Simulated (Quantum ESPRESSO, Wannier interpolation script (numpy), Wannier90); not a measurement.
# 1T NiSe2 monolayer: intrinsic spin Hall effect, part 3 of 3

How well does 1T NiSe2 monolayer turn a charge current into a spin current?

Quantum ESPRESSO and Wannier90; PBE, plane waves, spinors with spin–orbit coupling; Wannier interpolation.

So far. Step 3 (Relaxation): Over 9 geometries the lattice constant goes from 3.494 to 3.527 Å and the thickness between the outer atoms from 2.52 to 2.49 Å; the total force ends at 0.0041 eV/Å. Step 4 (The state with spin–orbit coupling): The run, held to time reversal, converged; its Fermi energy lies at 0.66 eV on this program's zero.

## 11. Spin Hall conductivity by postw90

Level of this step: PBE plane-wave DFT on spinors with spin-orbit coupling, PseudoDojo norm-conserving fully relativistic potentials; Wannier interpolation, rigid bands, intrinsic parts (Wannier90).

postw90 gives one component by its own formula, as a check of size and sign.

w.win reads:

```
(the same file with)
berry = true
berry_task = shc
shc_method = qiao
berry_kmesh = 50 50 1
shc_alpha = 1
shc_beta = 2
shc_gamma = 3
kubo_adpt_smr = false
kubo_smr_fixed_en_width = 0.05
fermi_energy_min = -0.2750
fermi_energy_max = 1.7250
fermi_energy_step = 0.1
```

The run is started by

```
$ OMP_NUM_THREADS=1 mpirun -n 4 postw90.x w > shc.out
```

Output:

```text
[excerpt: banners, tables of k-points and intermediate centres left out]
                                    SYSTEM
                                    ------
                              Lattice Vectors (Ang)
                    a_1     3.526801   0.000000   0.000000
                    a_2    -1.763401   3.054299   0.000000
                    a_3     0.000000   0.000000  15.820000
                   Unit Cell Volume:     170.41155  (Ang^3)
                        Reciprocal-Space Vectors (Ang^-1)
                    b_1     1.781554   1.028580  -0.000000
                    b_2     0.000000   2.057161   0.000000
                    b_3     0.000000  -0.000000   0.397167
 *----------------------------------------------------------------------------*
 |   Site       Fractional Coordinate          Cartesian Coordinate (Ang)     |
 +----------------------------------------------------------------------------+
 | ni   1   0.00000   0.00000   0.50000   |    0.00000   0.00000   7.91000    |
 | se   1   0.33333   0.66667   0.57868   |   -0.00000   2.03620   9.15464    |
 | se   2   0.66667   0.33333   0.42132   |    1.76340   1.01810   6.66536    |
 *----------------------------------------------------------------------------*
 *-------------------------------- POSTW90 -----------------------------------*
 |  Number of Wannier Functions               :                28             |
 |  Number of electrons per state             :                 1             |
 |  Scissor shift applied to conduction bands :             0.000             |
 |  Number of valence bands                   :       not defined             |
 |  Fermi energy     :      21 steps from   -0.275 to    1.725 eV             |
 |  Output verbosity (1=low, 5=high)          :                 1             |
[... cut ...]
 | Completeness relation is fully satisfied [Eq. (B1), PRB 56, 12847 (1997)]  |
 +----------------------------------------------------------------------------+
 |                  b_k Vectors (Ang^-1) and Weights (Ang^2)                  |
 |                  ----------------------------------------                  |
 |            No.         b_k(x)      b_k(y)      b_k(z)        w_b           |
 |            ---        --------------------------------     --------        |
 +----------------------------------------------------------------------------+
 |                           b_k Directions (Ang^-1)                          |
 |                           -----------------------                          |
 |            No.           x           y           z                         |
 |            ---        --------------------------------                     |
 +----------------------------------------------------------------------------+
 Reading restart information from file w.chk :
 written on   at 23:39:50 ... done
 Reading overlaps from w.mmn in get_AA_R
 Computed and read Wannier centres different. This can happen for guiding_centres=T
 Reading spin matrices from w.spn in get_SS_R : Created
 Reading spin matrices from w.spn in get_SHC_R : Created
 Reading overlaps from w.mmn in get_SHC_R
 Properties calculated in module  b e r r y
   * Spin Hall Conductivity
     Qiao's SHC (Phys.Rev.B 98.214402)
     Fermi energy scan
 Calculation started
   k-points       wall      diff
 Interpolation grid: 50 50 1
 Using fixed smearing
       fixed smearing width    0.050 eV
 Output data files related to Spin Hall conductivity:
   * w-shc-fermiscan.dat
 All done: postw90 exiting
```

T = 0 K, mesh [50, 50, 1]. The spin Hall conductivity, z:xy by shift of the Fermi energy, zero at the Fermi energy typed for the model:

```
shift of the Fermi energy (eV)  spin Hall conductivity, z:xy ((hbar/e) e²/h)
                        -1.000                                         0.813
                        -0.900                                         0.903
                        -0.800                                          1.20
                        -0.700                                          1.28
                        -0.600                                         0.733
                        -0.500                                         0.448
                        -0.400                                         0.427
                        -0.300                                         0.316
                        -0.200                                         0.075
                        -0.100                                         -0.03
                         0.000                                         0.043
                         0.100                                         0.123
                         0.200                                         0.301
                         0.300                                         0.931
                         0.400                                         0.654
                         0.500                                          1.41
                         0.600                                         0.012
                         0.700                                        -0.244
                         0.800                                         0.129
                         0.900                                         0.341
                         1.000                                         0.481
```

The scan is centred on the Fermi energy typed for the model. At zero temperature and on this coarse mesh it is a rough check.

## 12. Results

```json
{
  "Hall conductivities": "none obtained"
}
```

No Hall value is taken from this chain: the electron count at the typed Fermi energy is off, as told above.

[Logs and program files are shortened in this print: banners, set-up blocks, solver, clock and traceback lines can be left out without a mark of their own.]

[Logs are printed without paths, hosts, clocks, repeated set-up lines and the standing remarks that a program may print on its own settings, such as how far it seeks lower states.]

[Hosts, paths, dates, database ids (printed as entryN), source tags and the programs' standing remarks are cut or masked in the printed files.]

[Where a cell is said to come from a database of computed structures, the database is the Materials Project.]

[Lattice constants of own cells that a recipe calls measured were typed without a cited source.]

[This study's Quantum ESPRESSO runs used version 7.5.]
